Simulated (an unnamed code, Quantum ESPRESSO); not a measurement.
# honeycomb BAs, layer by layer, part 2 of 7

Wanted: polarisability and band edges of honeycomb BAs, layer by layer.

Quantum ESPRESSO 7.5; plane-wave DFT, PBE, GBRV ultrasoft pseudopotentials; geometry by the unnamed code with PAW datasets.

So far: The starting structure; Relaxation with the unnamed code, 1 layer.

**3. Self-consistent run, 1 layer: no field**

The zero-field run is the reference. tefield and dipfield are on already, so that all runs share k-points and boundary.

Level of this step: plane-wave DFT, PBE, GBRV ultrasoft pseudopotentials (Quantum ESPRESSO 7.5).

n1.f0.in

```
&control
  prefix = 'n1.f0'
  outdir = './out'
  pseudo_dir = './pseudo'
  calculation = 'scf'
  tprnfor = .true.
  tefield = .true.
  dipfield = .true.
/
&system
  ibrav = 0
  nat = 2
  ntyp = 2
  ecutwfc = 40
  ecutrho = 200
  occupations = 'smearing'
  smearing = 'fd'
  degauss = 0.004
  edir = 3
  emaxpos = 0.97
  eopreg = 0.04
  eamp = 0.0
  nbnd = 8
/
&electrons
  conv_thr = 1e-09
  mixing_beta = 0.4
  electron_maxstep = 120
  mixing_mode = 'plain'
/
ATOMIC_SPECIES
  As  74.9216  as_pbe_v1.uspp.F.UPF
  B   10.8100  b_pbe_v1.4.uspp.F.UPF
CELL_PARAMETERS angstrom
  3.38418207329929 -0.00000000000000 0.00000000000000
  -1.69209103664964 2.93078764650908 0.00000000000000
  0.00000000000000 0.00000000000000 17.00000000000000
ATOMIC_POSITIONS crystal
  As  0.666666666667 0.333333333333 0.500000040287
  B   0.333333333333 0.666666666667 0.499999959713
K_POINTS automatic
  12 12 1 0 0 0
```

Command:

```bash
> OMP_NUM_THREADS=1 mpirun -n 4 pw.x -nk 4 -in n1.f0.in > n1.f0.out
```

The log of the run:

```text
Program PWSCF v.7.5 starts
[citation notice left out]

     Parallel version (MPI & OpenMP), running on       4 processor cores
     Number of MPI processes:                 4
     Threads/MPI process:                     1

     MPI processes distributed on     1 nodes
[...]
Current dimensions of program PWSCF are:
     Max number of different atomic species (ntypx) = 10
     Max number of k-points (npk) =  40000
     Max angular momentum in pseudopotentials (lmaxx) =  4
     Presently no symmetry can be used with electric field

     K-points division:     npool     =       4
     Subspace diagonalization in iterative solution of the eigenvalue problem:
     a serial algorithm will be used

     G-vector sticks info
     --------------------
     sticks:   dense  smooth     PW     G-vecs:    dense   smooth      PW
     Sum         559     451    151                54295    38847    7557

     Using Slab Decomposition

     bravais-lattice index     =            0
     lattice parameter (alat)  =       6.3952  a.u.
     unit-cell volume          =    1137.8463 (a.u.)^3
     number of atoms/cell      =            2
     number of atomic types    =            2
     number of electrons       =         8.00
     number of Kohn-Sham states=            8
     kinetic-energy cutoff     =      40.0000  Ry
     charge density cutoff     =     200.0000  Ry
     scf convergence threshold =      1.0E-09
     mixing beta               =       0.4000
     number of iterations used =            8  plain     mixing
     Exchange-correlation=  SLA  PW   PBX  PBC
                           (   1   4   3   4   0   0   0)

     celldm(1)=   6.395177  celldm(2)=   0.000000  celldm(3)=   0.000000
     celldm(4)=   0.000000  celldm(5)=   0.000000  celldm(6)=   0.000000

     crystal axes: (cart. coord. in units of alat)
               a(1) = (   1.000000  -0.000000   0.000000 )
               a(2) = (  -0.500000   0.866025   0.000000 )
               a(3) = (   0.000000   0.000000   5.023370 )

     reciprocal axes: (cart. coord. in units 2 pi/alat)
               b(1) = (  1.000000  0.577350 -0.000000 )
               b(2) = (  0.000000  1.154701 -0.000000 )
               b(3) = ( -0.000000 -0.000000  0.199070 )

     PseudoPot. # 1 for As read from file:
     ./pseudo/as_pbe_v1.uspp.F.UPF
     Pseudo is Ultrasoft + core correction, Zval =  5.0
     Generated by new atomic code, or converted to UPF format
     Using radial grid of  875 points,  6 beta functions with:
                l(1) =   0
                l(2) =   0
                l(3) =   1
                l(4) =   1
                l(5) =   2
                l(6) =   2
     Q(r) pseudized with  8 coefficients,  rinner =    1.300   1.300   1.300
                                                       1.300   1.300

     PseudoPot. # 2 for B  read from file:
     ./pseudo/b_pbe_v1.4.uspp.F.UPF
     Pseudo is Ultrasoft + core correction, Zval =  3.0
     Generated by new atomic code, or converted to UPF format
     Using radial grid of  781 points,  4 beta functions with:
                l(1) =   0
                l(2) =   0
                l(3) =   1
                l(4) =   1
     Q(r) pseudized with  8 coefficients,  rinner =    1.100   1.100   1.100

     atomic species   valence    mass     pseudopotential
     As                5.00    74.92160     As( 1.00)
     B                 3.00    10.81000     B ( 1.00)

     No symmetry found

   Cartesian axes

     site n.     atom                  positions (alat units)
         1        As     tau(   1) = (   0.5000000   0.2886751   2.5116854  )
         2        B      tau(   2) = (  -0.0000000   0.5773503   2.5116850  )

     number of k points=    74  Fermi-Dirac smearing, width (Ry)=  0.0040
                       cart. coord. in units 2pi/alat
        k(    1) = (   0.0000000   0.0000000   0.0000000), wk =   0.0138889
        k(    2) = (   0.0000000   0.0962250   0.0000000), wk =   0.0277778
        k(    3) = (   0.0000000   0.1924501   0.0000000), wk =   0.0277778
        k(    4) = (   0.0000000   0.2886751   0.0000000), wk =   0.0277778
        k(    5) = (   0.0000000   0.3849002   0.0000000), wk =   0.0277778
        k(    6) = (   0.0000000   0.4811252   0.0000000), wk =   0.0277778
        k(    7) = (   0.0000000  -0.5773503   0.0000000), wk =   0.0138889
        k(    8) = (   0.0833333   0.0481125   0.0000000), wk =   0.0277778
        k(    9) = (   0.0833333   0.1443376   0.0000000), wk =   0.0277778
        k(   10) = (   0.0833333   0.2405626   0.0000000), wk =   0.0277778
[...]
k(   74) = (  -0.5000000  -0.8660254   0.0000000), wk =   0.0138889

     Dense  grid:    54295 G-vectors     FFT dimensions: (  30,  30, 150)

     Smooth grid:    38847 G-vectors     FFT dimensions: (  25,  25, 135)

     Initial potential from superposition of free atoms

     starting charge       7.9995, renormalised to       8.0000

     negative rho (up, down):  7.955E-05 0.000E+00

     Adding external electric field

     Computed dipole along edir(3) :
        Dipole               -0.0000 Ry au,         -0.0000 Debye
        Dipole field         -0.0000 Ry au,

        Potential amp.        0.0000 Ry
        Total length         30.8403 bohr

     Starting wfcs are    8 randomized atomic wfcs

     Self-consistent Calculation

     iteration #  1     ecut=    40.00 Ry     beta= 0.40
     Davidson diagonalization with overlap
     ethr =  1.00E-02,  avg # of iterations =  5.6

     negative rho (up, down):  1.118E-04 0.000E+00

     Adding external electric field

     Computed dipole along edir(3) :
        Dipole               -0.0000 Ry au,         -0.0001 Debye
        Dipole field         -0.0000 Ry au,

        Potential amp.        0.0000 Ry
        Total length         30.8403 bohr

     total energy              =     -46.58427363 Ry
     estimated scf accuracy    <       0.16407622 Ry

     iteration #  2     ecut=    40.00 Ry     beta= 0.40
[...]
negative rho (up, down):  1.409E-04 0.000E+00

[...]
Dipole                0.0000 Ry au,          0.0001 Debye
[...]
total energy              =     -46.60955830 Ry
     estimated scf accuracy    <       0.01692333 Ry

     iteration #  3     ecut=    40.00 Ry     beta= 0.40
[...]
negative rho (up, down):  1.694E-04 0.000E+00

[...]
Dipole               -0.0001 Ry au,         -0.0002 Debye
[...]
total energy              =     -46.60956176 Ry
     estimated scf accuracy    <       0.00419086 Ry

     iteration #  4     ecut=    40.00 Ry     beta= 0.40
[...]
negative rho (up, down):  1.782E-04 0.000E+00

[...]
Dipole                0.0002 Ry au,          0.0004 Debye
[...]
total energy              =     -46.60997963 Ry
     estimated scf accuracy    <       0.00017509 Ry

     iteration #  5     ecut=    40.00 Ry     beta= 0.40
[...]
c_bands:  1 eigenvalues not converged
     c_bands:  1 eigenvalues not converged
     c_bands:  1 eigenvalues not converged
     c_bands:  1 eigenvalues not converged
     c_bands:  1 eigenvalues not converged
     c_bands:  1 eigenvalues not converged
[...]
negative rho (up, down):  1.841E-04 0.000E+00

[...]
Dipole               -0.0000 Ry au,         -0.0001 Debye
[...]
total energy              =     -46.61002406 Ry
     estimated scf accuracy    <       0.00005423 Ry

     iteration #  6     ecut=    40.00 Ry     beta= 0.40
[...]
negative rho (up, down):  1.871E-04 0.000E+00

[...]
Dipole                0.0000 Ry au,          0.0001 Debye
[...]
total energy              =     -46.61003492 Ry
     estimated scf accuracy    <       0.00000077 Ry

     iteration #  7     ecut=    40.00 Ry     beta= 0.40
[...]
negative rho (up, down):  1.890E-04 0.000E+00

[...]
Dipole                0.0000 Ry au,          0.0000 Debye
[...]
total energy              =     -46.61003843 Ry
     estimated scf accuracy    <       0.00000015 Ry

     iteration #  8     ecut=    40.00 Ry     beta= 0.40
[...]
negative rho (up, down):  1.904E-04 0.000E+00

[...]
Dipole                0.0000 Ry au,          0.0000 Debye
[...]
total energy              =     -46.61003842 Ry
     estimated scf accuracy    <       0.00000007 Ry

     iteration #  9     ecut=    40.00 Ry     beta= 0.40
[...]
negative rho (up, down):  1.912E-04 0.000E+00

[...]
Dipole               -0.0000 Ry au,         -0.0000 Debye
[...]
total energy              =     -46.61003842 Ry
     estimated scf accuracy    <       0.00000001 Ry

     iteration # 10     ecut=    40.00 Ry     beta= 0.40
[...]
negative rho (up, down):  1.923E-04 0.000E+00

[...]
Dipole                0.0000 Ry au,          0.0000 Debye
[...]
End of self-consistent calculation

          k = 0.0000 0.0000 0.0000 (  4889 PWs)   bands (ev):

   -16.5965  -6.6859  -4.3265  -4.3265   0.8466   1.0564   2.0405   2.0405

          k = 0.0000 0.0962 0.0000 (  4877 PWs)   bands (ev):

   -16.5004  -6.5773  -4.9580  -4.5350   0.9722   1.1915   2.0489   2.3126

          k = 0.0000 0.1925 0.0000 (  4875 PWs)   bands (ev):

   -16.2156  -6.3317  -6.2546  -5.0184   0.8796   1.3569   2.3877   2.7504

          k = 0.0000 0.2887 0.0000 (  4881 PWs)   bands (ev):

   -15.7550  -7.8729  -5.7288  -5.5495   0.4329   1.9373   1.9415   3.0299

          k = 0.0000 0.3849 0.0000 (  4879 PWs)   bands (ev):

   -15.1550  -9.3233  -5.9897  -5.0292   0.0482   0.5386   2.7492   3.8290

          k = 0.0000 0.4811 0.0000 (  4855 PWs)   bands (ev):

   -14.5261 -10.4860  -6.2726  -4.2519  -0.7098  -0.1990   3.7698   4.8415

[...]
the Fermi energy is    -2.3852 ev

!    total energy              =     -46.61003843 Ry
     estimated scf accuracy    <          1.5E-10 Ry
     smearing contrib. (-TS)   =      -0.00000175 Ry
     internal energy E=F+TS    =     -46.61003668 Ry

     The total energy is F=E-TS. E is the sum of the following terms:
     one-electron contribution =     -89.09096201 Ry
     hartree contribution      =      45.80614345 Ry
     xc contribution           =     -34.47830421 Ry
     ewald contribution        =      31.15308609 Ry
     electric field correction =       0.00000000 Ry

     convergence has been achieved in  10 iterations

     negative rho (up, down):  1.923E-04 0.000E+00

     Forces acting on atoms (cartesian axes, Ry/au):

     atom    1 type  1   force =    -0.00000011   -0.00000006   -0.00000006
     atom    2 type  2   force =     0.00000011    0.00000006    0.00000006

     Total force =     0.000000     Total SCF correction =     0.000005
     SCF correction compared to forces is large: reduce conv_thr to get better values

[...]
=------------------------------------------------------------------------------=
   JOB DONE.
=------------------------------------------------------------------------------=
[key lines of the parts left out:]
Dipole field          0.0000 Ry au,
```

Numbers from this step:

```
free energy                          : -634.1619 eV
Fermi energy                         : -2.385 eV
dipole along the normal              : 0 e·Å
valence top, on the run's zero       : -2.761 eV
conduction bottom, on the run's zero : -2.009 eV
gap by band count                    : 0.7526 eV
```

The run needed 10 iterations to bring the estimated error under 1e-09 Ry.

**4. Potential by pp.x, 1 layer**

plot_num = 11 writes the bare and Hartree potential. It leaves out exchange and correlation, which fade slowly, so it flattens close to the surface.

n1.f0.pot.in

```
&inputpp
  prefix = 'n1.f0'
  outdir = './out'
  filplot = 'n1.f0.pot.dat'
  plot_num = 11
/
```

Command:

```bash
> OMP_NUM_THREADS=1 mpirun -n 4 pp.x -in n1.f0.pot.in > n1.f0.pot.out
```

The log of the run:

```text
[banner, memory and clock lines left out]
Program POST-PROC v.7.5 starts

          URL

     ./out/n1.f0.save/

     IMPORTANT: XC functional enforced from input :
     Exchange-correlation= PBE
                           (   1   4   3   4   0   0   0)
     Any further DFT definition will be discarded
     Please, verify this is what you really want

     negative rho (up, down):  1.923E-04 0.000E+00

     Adding external electric field

     Computed dipole along edir(3) :
        Dipole                0.0000 Ry au,          0.0000 Debye
        Dipole field          0.0000 Ry au,

        Potential amp.       -0.0000 Ry
        Total length         30.8403 bohr

     Calling punch_plot, plot_num =  11

     Adding external electric field

     Computed dipole along edir(3) :
        Dipole                0.0000 Ry au,          0.0000 Debye
        Dipole field          0.0000 Ry au,

        Potential amp.       -0.0000 Ry
        Total length         30.8403 bohr

     Writing data to file  n1.f0.pot.dat
     Message from routine chdens:
     namelist plot not found or invalid, exiting
```

This step gave:

- slope of the potential above: 6.25e-5 eV/Å
- upper vacuum line continued to the top atoms, over the valence top: 4.900 eV
- slope of the potential below: -6.65e-5 eV/Å
- lower vacuum line continued to the bottom atoms, over the valence top: 4.900 eV
- vacuum level at the upper face over the valence top of the mesh: 4.900 eV
- vacuum level at the lower face over the valence top of the mesh: 4.900 eV

Electrostatic potential energy of an electron, with the sawtooth; zero at the highest filled level of the SCF mesh. The potential energy, planar mean by z:

| z (Å) | potential energy, planar mean (eV) |
| --- | --- |
| 0.0 | 4.90 |
| 0.5 | 4.90 |
| 1.0 | 4.90 |
| 1.5 | 4.90 |
| 2.0 | 4.90 |
| 2.5 | 4.90 |
| 3.0 | 4.90 |
| 3.5 | 4.90 |
| 4.0 | 4.90 |
| 4.5 | 4.90 |
| 5.0 | 4.90 |
| 5.5 | 4.89 |
| 6.0 | 4.85 |
| 6.5 | 4.69 |
| 7.0 | 3.98 |
| 7.5 | 1.05 |
| 8.0 | 0.396 |
| 8.5 | 21.1 |
| 9.0 | 0.396 |
| 9.5 | 1.05 |
| 10.0 | 3.98 |
| 10.5 | 4.69 |
| 11.0 | 4.85 |
| 11.5 | 4.89 |
| 12.0 | 4.90 |
| 12.5 | 4.90 |
| 13.0 | 4.90 |
| 13.5 | 4.90 |
| 14.0 | 4.90 |
| 14.5 | 4.90 |
| 15.0 | 4.90 |
| 15.5 | 4.90 |
| 16.0 | 4.90 |
| 16.5 | 4.90 |

**5. SCF with pw.x, 1 layer: field 0.1 V/Å**

eamp is the field in Hartree atomic units (1 a.u. = 51.42 V/Å). With dipfield on, it is the field in the vacuum beside an isolated sheet. The run starts from the density of the one before.

n1.f1.in, as its differences from the input of step 3:

```diff
@@ -1,3 +1,3 @@
 &control
-  prefix = 'n1.f0'
+  prefix = 'n1.f1'
   outdir = './out'
@@ -21,3 +21,3 @@
   eopreg = 0.04
-  eamp = 0.0
+  eamp = 0.00194469
   nbnd = 8
@@ -29,2 +29,3 @@
   mixing_mode = 'plain'
+  startingpot = 'file'
 /
```

Command:

```bash
> cp -r out/n1.f0.save out/n1.f1.save
> OMP_NUM_THREADS=1 mpirun -n 4 pw.x -nk 4 -in n1.f1.in > n1.f1.out
```

The log of the run:

```text
[banner, memory and clock lines left out]
Program PWSCF v.7.5 starts
[...]
number of electrons       =         8.00
     number of Kohn-Sham states=            8
     kinetic-energy cutoff     =      40.0000  Ry
     charge density cutoff     =     200.0000  Ry
[...]
number of k points=    74  Fermi-Dirac smearing, width (Ry)=  0.0040
[...]
Dense  grid:    54295 G-vectors     FFT dimensions: (  30,  30, 150)
[...]
The initial density is read from file :
[...]
negative rho (up, down):  1.923E-04 0.000E+00
[...]
Starting wfcs are    8 randomized atomic wfcs
[...]
negative rho (up, down):  1.921E-04 0.000E+00
[...]
estimated scf accuracy    <       0.00056058 Ry
[...]
negative rho (up, down):  1.921E-04 0.000E+00
[...]
estimated scf accuracy    <       0.00014620 Ry
[...]
negative rho (up, down):  1.921E-04 0.000E+00
[...]
estimated scf accuracy    <       0.00000087 Ry
[...]
negative rho (up, down):  1.921E-04 0.000E+00
[...]
estimated scf accuracy    <       0.00000059 Ry
[...]
negative rho (up, down):  1.922E-04 0.000E+00
[...]
estimated scf accuracy    <       0.00000002 Ry
[...]
negative rho (up, down):  1.922E-04 0.000E+00
[...]
estimated scf accuracy    <       0.00000002 Ry
[...]
negative rho (up, down):  1.922E-04 0.000E+00
[...]
Computed dipole along edir(3) :
        Dipole                0.0289 Ry au,          0.0734 Debye
        Dipole field          0.0003 Ry au,
        E field amplitude [Ha a.u.]:  1.9447E-03
        Potential amp.        0.1003 Ry
        Total length         30.8403 bohr
[...]
the Fermi energy is    -2.3715 ev
!    total energy              =     -46.61009462 Ry
     estimated scf accuracy    <          6.8E-11 Ry
     smearing contrib. (-TS)   =      -0.00000175 Ry
     internal energy E=F+TS    =     -46.61009287 Ry
[...]
one-electron contribution =     -89.09068450 Ry
     hartree contribution      =      45.80588807 Ry
     xc contribution           =     -34.47827937 Ry
     ewald contribution        =      31.15308609 Ry
     electric field correction =      -0.00010315 Ry
     convergence has been achieved in   7 iterations
     negative rho (up, down):  1.922E-04 0.000E+00
[...]
Total force =     0.000250     Total SCF correction =     0.000000
[...]
```

Read from the output:

| Property | Result |
| --- | --- |
| free energy | -634.1626 eV |
| Fermi energy | -2.372 eV |
| dipole along the normal | 0.01528 e·Å |
| valence top, on the run's zero | -2.748 eV |
| conduction bottom, on the run's zero | -1.995 eV |

**6. Potential by pp.x, 1 layer**

n1.f1.pot.in

```
&inputpp
  prefix = 'n1.f1'
  outdir = './out'
  filplot = 'n1.f1.pot.dat'
  plot_num = 11
/
```

Command:

```bash
> OMP_NUM_THREADS=1 mpirun -n 4 pp.x -in n1.f1.pot.in > n1.f1.pot.out
```

This step gave:

* slope of the potential above: 0.1001 eV/Å
* upper vacuum line continued to the top atoms, over the valence top: 4.761 eV
* slope of the potential below: 0.09993 eV/Å
* lower vacuum line continued to the bottom atoms, over the valence top: 5.040 eV

The slope in the vacuum is 0.100 eV/Å for an applied 0.10 V/Å, as it should be.

[end of part 2 of 7]

[Logs are printed without paths, hosts, clocks, repeated set-up lines and the standing remarks that a program may print on its own settings, such as how far it seeks lower states.]

[Hosts, paths, dates, database ids (printed as entryN), source tags and the programs' standing remarks are cut or masked in the printed files.]

[Maps of the electrostatic potential energy from the unnamed code leave out the sawtooth potential of an applied field or a dipole correction, so their vacuum need not be flat; planar profiles and work functions include it.]
